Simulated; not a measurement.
# Hf/AlN/ZrN: conductance against the thickness of the layer, part 5 of 7

Aim: the conductance of Hf/AlN/ZrN junctions as the barrier thickens. The lower electrode is Hf hcp(0001), the upper one ZrN rock salt(111); the barrier is AlN zinc blende(111) (whole bilayers). In the first transport cell, after relaxation, the nearest pair of electrode and barrier is Hf–N at 2.48 Å, at a slant, at the lower face and Zr–Al at 3.27 Å, at a slant, at the upper one. All share a net of side 3.111 Å, which strains the lower electrode by -2.8 %, the upper one by -4.4 % and the barrier by +0.0 %, against typed lattice constants near PBE's. The first steps treat the bulk electrodes alone.

PBE DFT, plane waves, PAW files (the session's first sound run).

So far, transmission at the Fermi level (a spin, zone mean): step 5 (the open system: T(E)) 2.5e-4; step 6 (conductance on a fine mesh, atomic planes in the barrier 4, gap between the …) 0.00657; step 7 (conductance, 32 atoms) 4.3e-4. Also channels of the lower lead: step 5 0.542; step 7 0.613.

**8. Conductance, 34 atoms**

Level of this step: PBE DFT, plane waves, PAW files; ballistic transmission by layer matching between semi-infinite leads.

System of this step: Hf/AlN/ZrN. The cell holds 34 atoms: 11 Hf, 11 N, 4 Al and 8 Zr. Cell: a = 3.111 Å, b = 3.111 Å, c = 71.820 Å, α = 90.0°, β = 90.0°, γ = 120.0°. Regions: left electrode, 11 atoms (11 Hf); barrier, 8 atoms (4 N and 4 Al); right electrode, 15 atoms (8 Zr and 7 N). Vacuum lies along c.

Barrier layers are added or taken out in the middle, and the relaxed faces stay.

input.yaml

```yaml
crystal:
  lattice:
    - [3.111, 0.0, 0.0]
    - [-1.5555, 2.6942050312, 0.0]
    - [0.0, 0.0, 71.8200299254]
  atoms:
    - { symbol: Hf, position: [0.0, 0.0, 0.0974658463] }
    - { symbol: Hf, position: [0.33333333, 0.66666667, 0.1335367993] }
    - { symbol: Hf, position: [0.0, 0.0, 0.1696077522] }
    - { symbol: Hf, position: [0.33333333, 0.66666667, 0.2056787051] }
    - { symbol: Hf, position: [0.0, 0.0, 0.241749658] }
    - { symbol: Hf, position: [0.33333333, 0.66666667, 0.277820611] }
    - { symbol: Hf, position: [0.0, 0.0, 0.3138915639] }
    - { symbol: Hf, position: [0.33333333, 0.66666667, 0.3499625168] }
    - { symbol: Hf, position: [0.0, 0.0, 0.3860334697] }
    - { symbol: Hf, position: [0.33333333, 0.66666667, 0.4221044227] }
    - { symbol: Hf, position: [0.0, 0.0, 0.457740118] }
    - { symbol: "N", position: [0.33333333, 0.66666667, 0.481508399] }
    - { symbol: Al, position: [0.66666667, 0.33333333, 0.4917134912] }
    - { symbol: "N", position: [0.66666667, 0.33333333, 0.5175763883] }
    - { symbol: Al, position: [0.0, 0.0, 0.5271822235] }
    - { symbol: "N", position: [0.0, 0.0, 0.5531270918] }
    - { symbol: Al, position: [0.33333333, 0.66666667, 0.562732927] }
    - { symbol: "N", position: [0.33333333, 0.66666667, 0.5886777954] }
    - { symbol: Al, position: [0.66666667, 0.33333333, 0.5990516261] }
    - { symbol: Zr, position: [0.0, 0.0, 0.6370572013] }
    - { symbol: "N", position: [0.33333333, 0.66666667, 0.6538454602] }
    - { symbol: Zr, position: [0.66666667, 0.33333333, 0.6729753597] }
    - { symbol: "N", position: [0.0, 0.0, 0.6921052592] }
    - { symbol: Zr, position: [0.33333333, 0.66666667, 0.7112351587] }
    - { symbol: "N", position: [0.66666667, 0.33333333, 0.7303650582] }
    - { symbol: Zr, position: [0.0, 0.0, 0.7494949577] }
    - { symbol: "N", position: [0.33333333, 0.66666667, 0.7686248572] }
    - { symbol: Zr, position: [0.66666667, 0.33333333, 0.7877547567] }
    - { symbol: "N", position: [0.0, 0.0, 0.8068846562] }
    - { symbol: Zr, position: [0.33333333, 0.66666667, 0.8260145557] }
    - { symbol: "N", position: [0.66666667, 0.33333333, 0.8451444552] }
    - { symbol: Zr, position: [0.0, 0.0, 0.8642743547] }
    - { symbol: "N", position: [0.33333333, 0.66666667, 0.8834042542] }
    - { symbol: Zr, position: [0.66666667, 0.33333333, 0.9025341537] }
kpoints:
  mp_grid: { grid: [12, 12, 1] }
scf:
  occupations: { method: fermi_dirac, width: 0.1 }
  max_iter: 150
hamiltonian:
  xc: pbe
output:
  transmission:
    kmesh: [30, 30]
    e_range: [-0.26, 0.27]
    de: 0.0375
    leads: [[4, 6], [26, 28]]
```

Command:

```
$ dft run input.yaml --threads 4 --pin off --max-ram 12288MiB --backend cpu --events-out ev --progress --plain --runs-dir out
```

Numbers of over 12 decimals in the logs are rounded to 6 here.

The program printed:

```text
Engine: dft, x86_64-unknown-linux-gnu
Pseudopotentials: kind: paw
Pseudopotential: Hf, paw, valence charge 26, recommended cutoff 420 eV (normal), Hf.paw
Pseudopotential: N, paw, valence charge 5, recommended cutoff 420 eV (normal), N.paw
Pseudopotential: Al, paw, valence charge 3, recommended cutoff 420 eV (normal), Al.paw
Pseudopotential: Zr, paw, valence charge 12, recommended cutoff 420 eV (normal), Zr.paw
Functional definition: PBE
  parameter kappa = 0.804
  parameter beta = 0.066725
  exchange = pbe_x(kappa = kappa, mu = beta*pi^2/3)
  correlation = pbe_c(beta = beta)
Crystal: 34 atoms, lattice volume = 601.972 Å³
Basis set: ecut = 420 eV, 11713 PW (Γ)
Bands: 270, of which v1, the nominal top of the filled ones, is band 225 counted from 1 (224 counted from 0)
Symmetry: 6 space group operations
Space group: P3m1 (ITA 156), of the structure as read, at distance tolerance 8.4e-5 Å
k-points: 19 of 144 (time reversal used)
Non-local potential: Hf, projectors of the file, l = 0: 3, l = 1: 2, l = 2: 2, l = 3: 3
Non-local potential: N, projectors of the file, l = 0: 2, l = 1: 2, l = 2: 1
Non-local potential: Al, projectors of the file, l = 0: 2, l = 1: 2, l = 2: 1
Non-local potential: Zr, projectors of the file, l = 0: 3, l = 1: 2, l = 2: 2, l = 3: 2
PAW form: soft (Blöchl's): semilocal exchange-correlation on the pseudo side does not see the compensation charge
PAW one-centre angular grid: Hf, 590 points (default); XC on 64 Gauss nodes
PAW one-centre angular grid: N, 110 points (default); XC on 64 Gauss nodes
PAW one-centre angular grid: Al, 110 points (default); XC on 64 Gauss nodes
PAW one-centre angular grid: Zr, 590 points (default); XC on 64 Gauss nodes
Initial density: superposition of atomic densities (neutral atoms: chi_scale 0, normalization atom), corrected by the library's trained network
Initial wavefunctions: pseudopotential atomic-orbital guess
Functional: x = pbe(κ = 0.804, μ = 0.219515), c = pbe(β = 0.066725)
SCF iter   1: F=—  HF=-212812.876105 eV  |F-HF|=—  |Δ(HF+E_count)|=         —  Δρ=1.77e-2  dr2=1.06e3  ethr=1.77e-3  ⟨swp⟩=6.7  Hψ=19631  notcnv=0  defer=47
preconditioner: auto → LDOS  [metal: Δε(μ)=0.010 eV  Ē_g=16.392 eV  σ=0.100 eV  W_gap=0.02  n_scr=220 (ndim 8)  ℏωp=30.7 eV  f_vac=0.148  D(μ)=16.31/eV (n_scr^D=50)  β→1.0]
SCF iter   2: F=—  HF=-212811.032499 eV  |F-HF|=—  |Δ(HF+E_count)|=    1.84e0  Δρ=7.03e-3  dr2=2.09e1  ethr=1.77e-3  ⟨swp⟩=3.6  Hψ=6879  notcnv=0  defer=93
SCF iter   3: F=—  HF=-212810.883438 eV  |F-HF|=—  |Δ(HF+E_count)|=   1.49e-1  Δρ=2.29e-3  dr2=2.58e-1  ethr=1.77e-3  ⟨swp⟩=2.7  Hψ=6451  notcnv=0  defer=85
SCF iter   4: F=—  HF=-212810.875472 eV  |F-HF|=—  |Δ(HF+E_count)|=   7.97e-3  Δρ=1.43e-3  dr2=4.01e-2  ethr=5.74e-5  ⟨swp⟩=2.4  Hψ=9730  notcnv=0  defer=108
SCF iter   5: F=—  HF=-212810.870096 eV  |F-HF|=—  |Δ(HF+E_count)|=   5.38e-3  Δρ=4.54e-4  dr2=5.15e-3  ethr=8.93e-6  ⟨swp⟩=3.0  Hψ=9336  notcnv=0  defer=105
SCF iter   6: F=—  HF=-212810.869733 eV  |F-HF|=—  |Δ(HF+E_count)|=   3.63e-4  Δρ=1.05e-4  dr2=3.14e-4  ethr=1.15e-6  ⟨swp⟩=2.4  Hψ=8219  notcnv=0  defer=105
SCF iter   7: F=—  HF=-212810.869778 eV  |F-HF|=—  |Δ(HF+E_count)|=   4.52e-5  Δρ=5.54e-5  dr2=5.20e-5  ethr=6.99e-8  ⟨swp⟩=2.2  Hψ=8001  notcnv=0  defer=105
SCF iter   8: F=—  HF=-212810.869957 eV  |F-HF|=—  |Δ(HF+E_count)|=   1.79e-4  Δρ=2.42e-5  dr2=1.97e-5  ethr=1.16e-8  ⟨swp⟩=2.9  Hψ=9653  notcnv=0  defer=105
SCF iter   9: F=—  HF=-212810.869959 eV  |F-HF|=—  |Δ(HF+E_count)|=   2.31e-6  Δρ=1.01e-5  dr2=4.52e-6  ethr=4.39e-9  ⟨swp⟩=2.2  Hψ=7669  notcnv=0  defer=105
SCF iter  10: F=—  HF=-212810.869960 eV  |F-HF|=—  |Δ(HF+E_count)|=   3.97e-7  Δρ=4.96e-6  dr2=7.92e-7  ethr=1.01e-9  ⟨swp⟩=2.2  Hψ=7745  notcnv=0  defer=105
SCF iter  11: F=—  HF=-212810.869960 eV  |F-HF|=—  |Δ(HF+E_count)|=   6.37e-8  Δρ=2.36e-6  dr2=1.27e-7  ethr=1.76e-10  ⟨swp⟩=2.7  Hψ=8056  notcnv=0  defer=105
SCF iter  12: F=-212810.869960 eV  HF=-212810.869960 eV  |F-HF|=2.22e-8  |Δ(HF+E_count)|=   2.04e-8  Δρ=1.17e-6  dr2=3.27e-8  ethr=2.23e-11  ⟨swp⟩=14.8  Hψ=16290  notcnv=0
SCF 1 converged in 12 iterations: F = -212810.869960 eV  dr2 = 3.27e-8
[...]
transmission: 524 of 5187 steps passed
transmission: 1045 of 5187 steps passed
[...]
transmission: 4155 of 5187 steps passed
WARN: the run was ended behind the SCF: a stop after 4503 completed steps of the transmission. The result of record stands; what else was asked for is given out only as far as it was finished by then, or is formed of that. The run will not end as completed
SCF converged after 12 iterations
Free energy (F): -212810.869960 eV
Harris-Foulkes:  -212810.869960 eV  (|F-HF|=2.22e-8)
Internal energy: -212810.265564 eV  (E = F + TS)
E sigma→0 (E₀):  -212810.567762 eV
Entropy (-TS):   -0.604396 eV (-17.776 meV/atom)
Fermi energy:    14.333066 eV
--- Per-component energies (eV) ---
  E_band       = -1628.793699
  E_kinetic    = 8940.959208
  E_local      = -1292077.758713  (includes V_loc(G=0)·N_el)
  E_nonlocal   = -12521.142091
  E_hartree    = 642357.134763
  E_xc         = -5448.665486
  E_vxc        = -5457.844229  (∫ρ·V_xc dr)
  E_paw        = -103107.007896  (= ΣΔE_a)
  E_vpaw       = 14772.751485  (= ΣTr[D̂ρ^β])
  E_aug_tail   = 0.001193  (compensation charges beyond the density's cutoff)
  E_ewald      = 549046.213458
  E_smearing   = -0.604396  (= −TS)
  E_closure    = 0.000000  (closes the sum)
  Σ components = -212810.869960   (vs F -212810.869960, Δ=0.00e0)
--- Band table (eV; the first three rows and the last of 19) ---
  k-point 0: bands = [... 221 lower, 14.6080, 14.6080, 14.6605, 14.7022, 14.7091, 14.9573, 15.0230, 15.0230, ... 41 higher]
  k-point 1: bands = [... 221 lower, 14.5233, 14.5250, 14.6249, 14.7035, 14.7669, 14.9256, 15.0115, 15.0258, ... 41 higher]
  k-point 2: bands = [... 221 lower, 14.3319, 14.4208, 14.4607, 14.5477, 14.6315, 14.6830, 14.7591, 14.8273, ... 41 higher]
  k-point 18: bands = [... 221 lower, 14.2273, 14.2507, 14.2647, 14.3107, 14.3411, 14.3485, 14.4633, 14.4796, ... 41 higher]
Error: SIGTERM received: cancelled by the caller after 4503 completed steps of the transmission, in an analysis behind the self-consistent cycle: that cycle's result was reported, and what else the deck asks for behind it is given out only as far as it was finished by then, or is formed of that: a resume of the run directory makes the rest
```

The job ended after 15 min (4 threads of AMD EPYC 7571, shared host; peak memory 4.6 GiB).

The run was cut off at the time limit after its SCF cycle had converged; no result of it is taken.

The program's message: “Error: SIGTERM received: cancelled by the caller after 4503 completed steps of the transmission, in an analysis behind the self-consistent cycle: that cycle's result was reported, and what else the de …”

**9. Conductance, 38 atoms**

System of this step: Hf/AlN/ZrN. The cell holds 38 atoms: 11 Hf, 13 N, 6 Al and 8 Zr. Its edges and angles: a = 3.111 Å, b = 3.111 Å, c = 76.927 Å, α = 90.0°, β = 90.0°, γ = 120.0°. Regions: left electrode, 11 atoms (11 Hf); barrier, 12 atoms (6 N and 6 Al); right electrode, 15 atoms (8 Zr and 7 N). Vacuum lies along c.

Barrier layers are added or taken out in the middle, and the relaxed faces stay.

input.yaml

```yaml
crystal:
  lattice:
    - [3.111, 0.0, 0.0]
    - [-1.5555, 2.6942050312, 0.0]
    - [0.0, 0.0, 76.9265351105]
  atoms:
    - { symbol: Hf, position: [0.0, 0.0, 0.0909959091] }
    - { symbol: Hf, position: [0.33333333, 0.66666667, 0.1246724151] }
    - { symbol: Hf, position: [0.0, 0.0, 0.1583489211] }
    - { symbol: Hf, position: [0.33333333, 0.66666667, 0.192025427] }
    - { symbol: Hf, position: [0.0, 0.0, 0.225701933] }
    - { symbol: Hf, position: [0.33333333, 0.66666667, 0.259378439] }
    - { symbol: Hf, position: [0.0, 0.0, 0.2930549449] }
    - { symbol: Hf, position: [0.33333333, 0.66666667, 0.3267314509] }
    - { symbol: Hf, position: [0.0, 0.0, 0.3604079569] }
    - { symbol: Hf, position: [0.33333333, 0.66666667, 0.3940844629] }
    - { symbol: Hf, position: [0.0, 0.0, 0.4273546043] }
    - { symbol: "N", position: [0.33333333, 0.66666667, 0.4495451092] }
    - { symbol: Al, position: [0.66666667, 0.33333333, 0.4590727712] }
    - { symbol: "N", position: [0.66666667, 0.33333333, 0.4832188483] }
    - { symbol: Al, position: [0.0, 0.0, 0.4921870329] }
    - { symbol: "N", position: [0.0, 0.0, 0.5164096398] }
    - { symbol: Al, position: [0.33333333, 0.66666667, 0.5253778245] }
    - { symbol: "N", position: [0.33333333, 0.66666667, 0.5496004314] }
    - { symbol: Al, position: [0.66666667, 0.33333333, 0.558568616] }
    - { symbol: "N", position: [0.66666667, 0.33333333, 0.5827912229] }
    - { symbol: Al, position: [0.0, 0.0, 0.5917594076] }
    - { symbol: "N", position: [0.0, 0.0, 0.6159820145] }
    - { symbol: Al, position: [0.33333333, 0.66666667, 0.6256672139] }
    - { symbol: Zr, position: [0.66666667, 0.33333333, 0.6611499189] }
    - { symbol: "N", position: [0.0, 0.0, 0.6768237466] }
    - { symbol: Zr, position: [0.33333333, 0.66666667, 0.6946837731] }
    - { symbol: "N", position: [0.66666667, 0.33333333, 0.7125437996] }
    - { symbol: Zr, position: [0.0, 0.0, 0.730403826] }
    - { symbol: "N", position: [0.33333333, 0.66666667, 0.7482638525] }
    - { symbol: Zr, position: [0.66666667, 0.33333333, 0.766123879] }
    - { symbol: "N", position: [0.0, 0.0, 0.7839839055] }
    - { symbol: Zr, position: [0.33333333, 0.66666667, 0.801843932] }
    - { symbol: "N", position: [0.66666667, 0.33333333, 0.8197039584] }
    - { symbol: Zr, position: [0.0, 0.0, 0.8375639849] }
    - { symbol: "N", position: [0.33333333, 0.66666667, 0.8554240114] }
    - { symbol: Zr, position: [0.66666667, 0.33333333, 0.8732840379] }
    - { symbol: "N", position: [0.0, 0.0, 0.8911440644] }
    - { symbol: Zr, position: [0.33333333, 0.66666667, 0.9090040909] }
kpoints:
  mp_grid: { grid: [12, 12, 1] }
scf:
  occupations: { method: fermi_dirac, width: 0.1 }
  max_iter: 150
hamiltonian:
  xc: pbe
output:
  transmission:
    kmesh: [30, 30]
    e_range: [-0.26, 0.27]
    de: 0.0375
    leads: [[4, 6], [30, 32]]
```

The program printed:

```text
Engine: dft, x86_64-unknown-linux-gnu
Pseudopotentials: kind: paw
Pseudopotential: Hf, paw, valence charge 26, recommended cutoff 420 eV (normal), Hf.paw
Pseudopotential: N, paw, valence charge 5, recommended cutoff 420 eV (normal), N.paw
Pseudopotential: Al, paw, valence charge 3, recommended cutoff 420 eV (normal), Al.paw
Pseudopotential: Zr, paw, valence charge 12, recommended cutoff 420 eV (normal), Zr.paw
Functional definition: PBE
  parameter kappa = 0.804
  parameter beta = 0.066725
  exchange = pbe_x(kappa = kappa, mu = beta*pi^2/3)
  correlation = pbe_c(beta = beta)
Crystal: 38 atoms, lattice volume = 644.773 Å³
Basis set: ecut = 420 eV, 12533 PW (Γ)
Bands: 279, of which v1, the nominal top of the filled ones, is band 233 counted from 1 (232 counted from 0)
Symmetry: 6 space group operations
Space group: P3m1 (ITA 156), of the structure as read, at distance tolerance 8.6e-5 Å
k-points: 19 of 144 (time reversal used)
Non-local potential: Hf, projectors of the file, l = 0: 3, l = 1: 2, l = 2: 2, l = 3: 3
Non-local potential: N, projectors of the file, l = 0: 2, l = 1: 2, l = 2: 1
Non-local potential: Al, projectors of the file, l = 0: 2, l = 1: 2, l = 2: 1
Non-local potential: Zr, projectors of the file, l = 0: 3, l = 1: 2, l = 2: 2, l = 3: 2
PAW form: soft (Blöchl's): semilocal exchange-correlation on the pseudo side does not see the compensation charge
PAW one-centre angular grid: Hf, 590 points (default); XC on 64 Gauss nodes
PAW one-centre angular grid: N, 110 points (default); XC on 64 Gauss nodes
PAW one-centre angular grid: Al, 110 points (default); XC on 64 Gauss nodes
PAW one-centre angular grid: Zr, 590 points (default); XC on 64 Gauss nodes
Initial density: superposition of atomic densities (neutral atoms: chi_scale 0, normalization atom), corrected by the library's trained network
Initial wavefunctions: pseudopotential atomic-orbital guess
Functional: x = pbe(κ = 0.804, μ = 0.219515), c = pbe(β = 0.066725)
SCF iter   1: F=—  HF=-214661.647287 eV  |F-HF|=—  |Δ(HF+E_count)|=         —  Δρ=1.86e-2  dr2=1.52e3  ethr=1.77e-3  ⟨swp⟩=7.1  Hψ=20826  notcnv=0  defer=70
preconditioner: auto → LDOS  [metal: Δε(μ)=0.021 eV  Ē_g=16.112 eV  σ=0.100 eV  W_gap=0.05  n_scr=224 (ndim 8)  ℏωp=30.2 eV  f_vac=0.138  D(μ)=17.38/eV (n_scr^D=54)  β→1.0]
SCF iter   2: F=—  HF=-214659.473868 eV  |F-HF|=—  |Δ(HF+E_count)|=    2.17e0  Δρ=7.53e-3  dr2=3.33e1  ethr=1.77e-3  ⟨swp⟩=4.1  Hψ=7862  notcnv=0  defer=111
SCF iter   3: F=—  HF=-214659.262721 eV  |F-HF|=—  |Δ(HF+E_count)|=   2.11e-1  Δρ=2.67e-3  dr2=6.31e-1  ethr=1.77e-3  ⟨swp⟩=3.1  Hψ=6808  notcnv=0  defer=93
SCF iter   4: F=—  HF=-214659.248722 eV  |F-HF|=—  |Δ(HF+E_count)|=   1.40e-2  Δρ=2.01e-3  dr2=8.94e-2  ethr=1.36e-4  ⟨swp⟩=2.6  Hψ=11297  notcnv=0  defer=116
SCF iter   5: F=—  HF=-214659.244131 eV  |F-HF|=—  |Δ(HF+E_count)|=   4.59e-3  Δρ=1.57e-3  dr2=2.96e-2  ethr=1.92e-5  ⟨swp⟩=3.1  Hψ=11144  notcnv=0  defer=108
SCF iter   6: F=—  HF=-214659.238185 eV  |F-HF|=—  |Δ(HF+E_count)|=   5.95e-3  Δρ=2.61e-4  dr2=2.39e-3  ethr=6.36e-6  ⟨swp⟩=2.9  Hψ=8819  notcnv=0  defer=108
SCF iter   7: F=—  HF=-214659.238064 eV  |F-HF|=—  |Δ(HF+E_count)|=   1.21e-4  Δρ=8.87e-5  dr2=2.27e-4  ethr=5.13e-7  ⟨swp⟩=2.5  Hψ=8226  notcnv=0  defer=107
SCF iter   8: F=—  HF=-214659.238064 eV  |F-HF|=—  |Δ(HF+E_count)|=   1.64e-7  Δρ=4.17e-5  dr2=3.28e-5  ethr=4.89e-8  ⟨swp⟩=3.0  Hψ=8732  notcnv=0  defer=108
SCF iter   9: F=—  HF=-214659.237999 eV  |F-HF|=—  |Δ(HF+E_count)|=   6.53e-5  Δρ=1.77e-5  dr2=1.63e-5  ethr=7.06e-9  ⟨swp⟩=2.2  Hψ=8411  notcnv=0  defer=104
SCF iter  10: F=—  HF=-214659.238000 eV  |F-HF|=—  |Δ(HF+E_count)|=   1.34e-6  Δρ=7.94e-6  dr2=3.20e-6  ethr=3.50e-9  ⟨swp⟩=2.1  Hψ=6721  notcnv=0  defer=104
SCF iter  11: F=—  HF=-214659.238000 eV  |F-HF|=—  |Δ(HF+E_count)|=   3.30e-7  Δρ=3.53e-6  dr2=5.55e-7  ethr=6.87e-10  ⟨swp⟩=2.3  Hψ=7895  notcnv=0  defer=104
SCF iter  12: F=—  HF=-214659.238000 eV  |F-HF|=—  |Δ(HF+E_count)|=   1.99e-8  Δρ=2.28e-6  dr2=1.47e-7  ethr=2.15e-11  ⟨swp⟩=16.9  Hψ=18772  notcnv=0
SCF iter  13: F=-214659.238000 eV  HF=-214659.238000 eV  |F-HF|=5.24e-8  |Δ(HF+E_count)|=   6.40e-9  Δρ=1.24e-6  dr2=6.85e-8  ethr=2.15e-11  ⟨swp⟩=2.9  Hψ=9363  notcnv=0
SCF 1 converged in 13 iterations: F = -214659.238000 eV  dr2 = 6.85e-8
[...]
WARN: the run was ended behind the SCF: a stop after 0 completed steps of the transmission. The result of record stands; what else was asked for is given out only as far as it was finished by then, or is formed of that. The run will not end as completed
SCF converged after 13 iterations
Free energy (F): -214659.238000 eV
Harris-Foulkes:  -214659.238000 eV  (|F-HF|=5.24e-8)
Internal energy: -214658.633416 eV  (E = F + TS)
E sigma→0 (E₀):  -214658.935708 eV
Entropy (-TS):   -0.604584 eV (-15.910 meV/atom)
Fermi energy:    14.009937 eV
--- Per-component energies (eV) ---
  E_band       = -1674.218496
  E_kinetic    = 9257.695999
  E_local      = -1433779.810401  (includes V_loc(G=0)·N_el)
  E_nonlocal   = -12410.572516
  E_hartree    = 713102.375357
  E_xc         = -5651.694305
  E_vxc        = -5672.927416  (∫ρ·V_xc dr)
  E_paw        = -104297.049356  (= ΣΔE_a)
  E_vpaw       = 14726.515565  (= ΣTr[D̂ρ^β])
  E_aug_tail   = 0.001388  (compensation charges beyond the density's cutoff)
  E_ewald      = 619120.420418
  E_smearing   = -0.604584  (= −TS)
  E_closure    = 0.000000  (closes the sum)
  Σ components = -214659.238000   (vs F -214659.238000, Δ=0.00e0)
--- Band table (eV; the first three rows and the last of 19) ---
  k-point 0: bands = [... 229 lower, 14.2855, 14.2855, 14.3372, 14.3772, 14.3872, 14.6327, 14.7007, 14.7007, ... 42 higher]
  k-point 1: bands = [... 229 lower, 14.2005, 14.2028, 14.3030, 14.3780, 14.4445, 14.6009, 14.6879, 14.7027, ... 42 higher]
  k-point 2: bands = [... 229 lower, 14.0108, 14.0974, 14.1355, 14.2219, 14.3075, 14.3628, 14.4344, 14.5023, ... 42 higher]
  k-point 18: bands = [... 229 lower, 13.9035, 13.9277, 13.9406, 13.9876, 14.0171, 14.0254, 14.1397, 14.1565, ... 42 higher]
Error: SIGTERM received: cancelled by the caller after 0 completed steps of the transmission, in an analysis behind the self-consistent cycle: that cycle's result was reported, and what else the deck asks for behind it is given out only as far as it was finished by then, or is formed of that: a resume of the run directory makes the rest
```

The job ended after 11 min (4 threads; peak memory 5 GiB).

The run was cut off at the time limit after its SCF cycle had converged; no result of it is taken.

The program's message: “Error: SIGTERM received: cancelled by the caller after 0 completed steps of the transmission, in an analysis behind the self-consistent cycle: that cycle's result was reported, and what else the deck …”

(Continued in part 6 of 7.)

[Logs are printed without paths, hosts, clocks, repeated set-up lines and the standing remarks that a program may print on its own settings, such as how far it seeks lower states.]

[Hosts, paths, dates, database ids (printed as entryN), source tags and the programs' standing remarks are cut or masked in the printed files.]
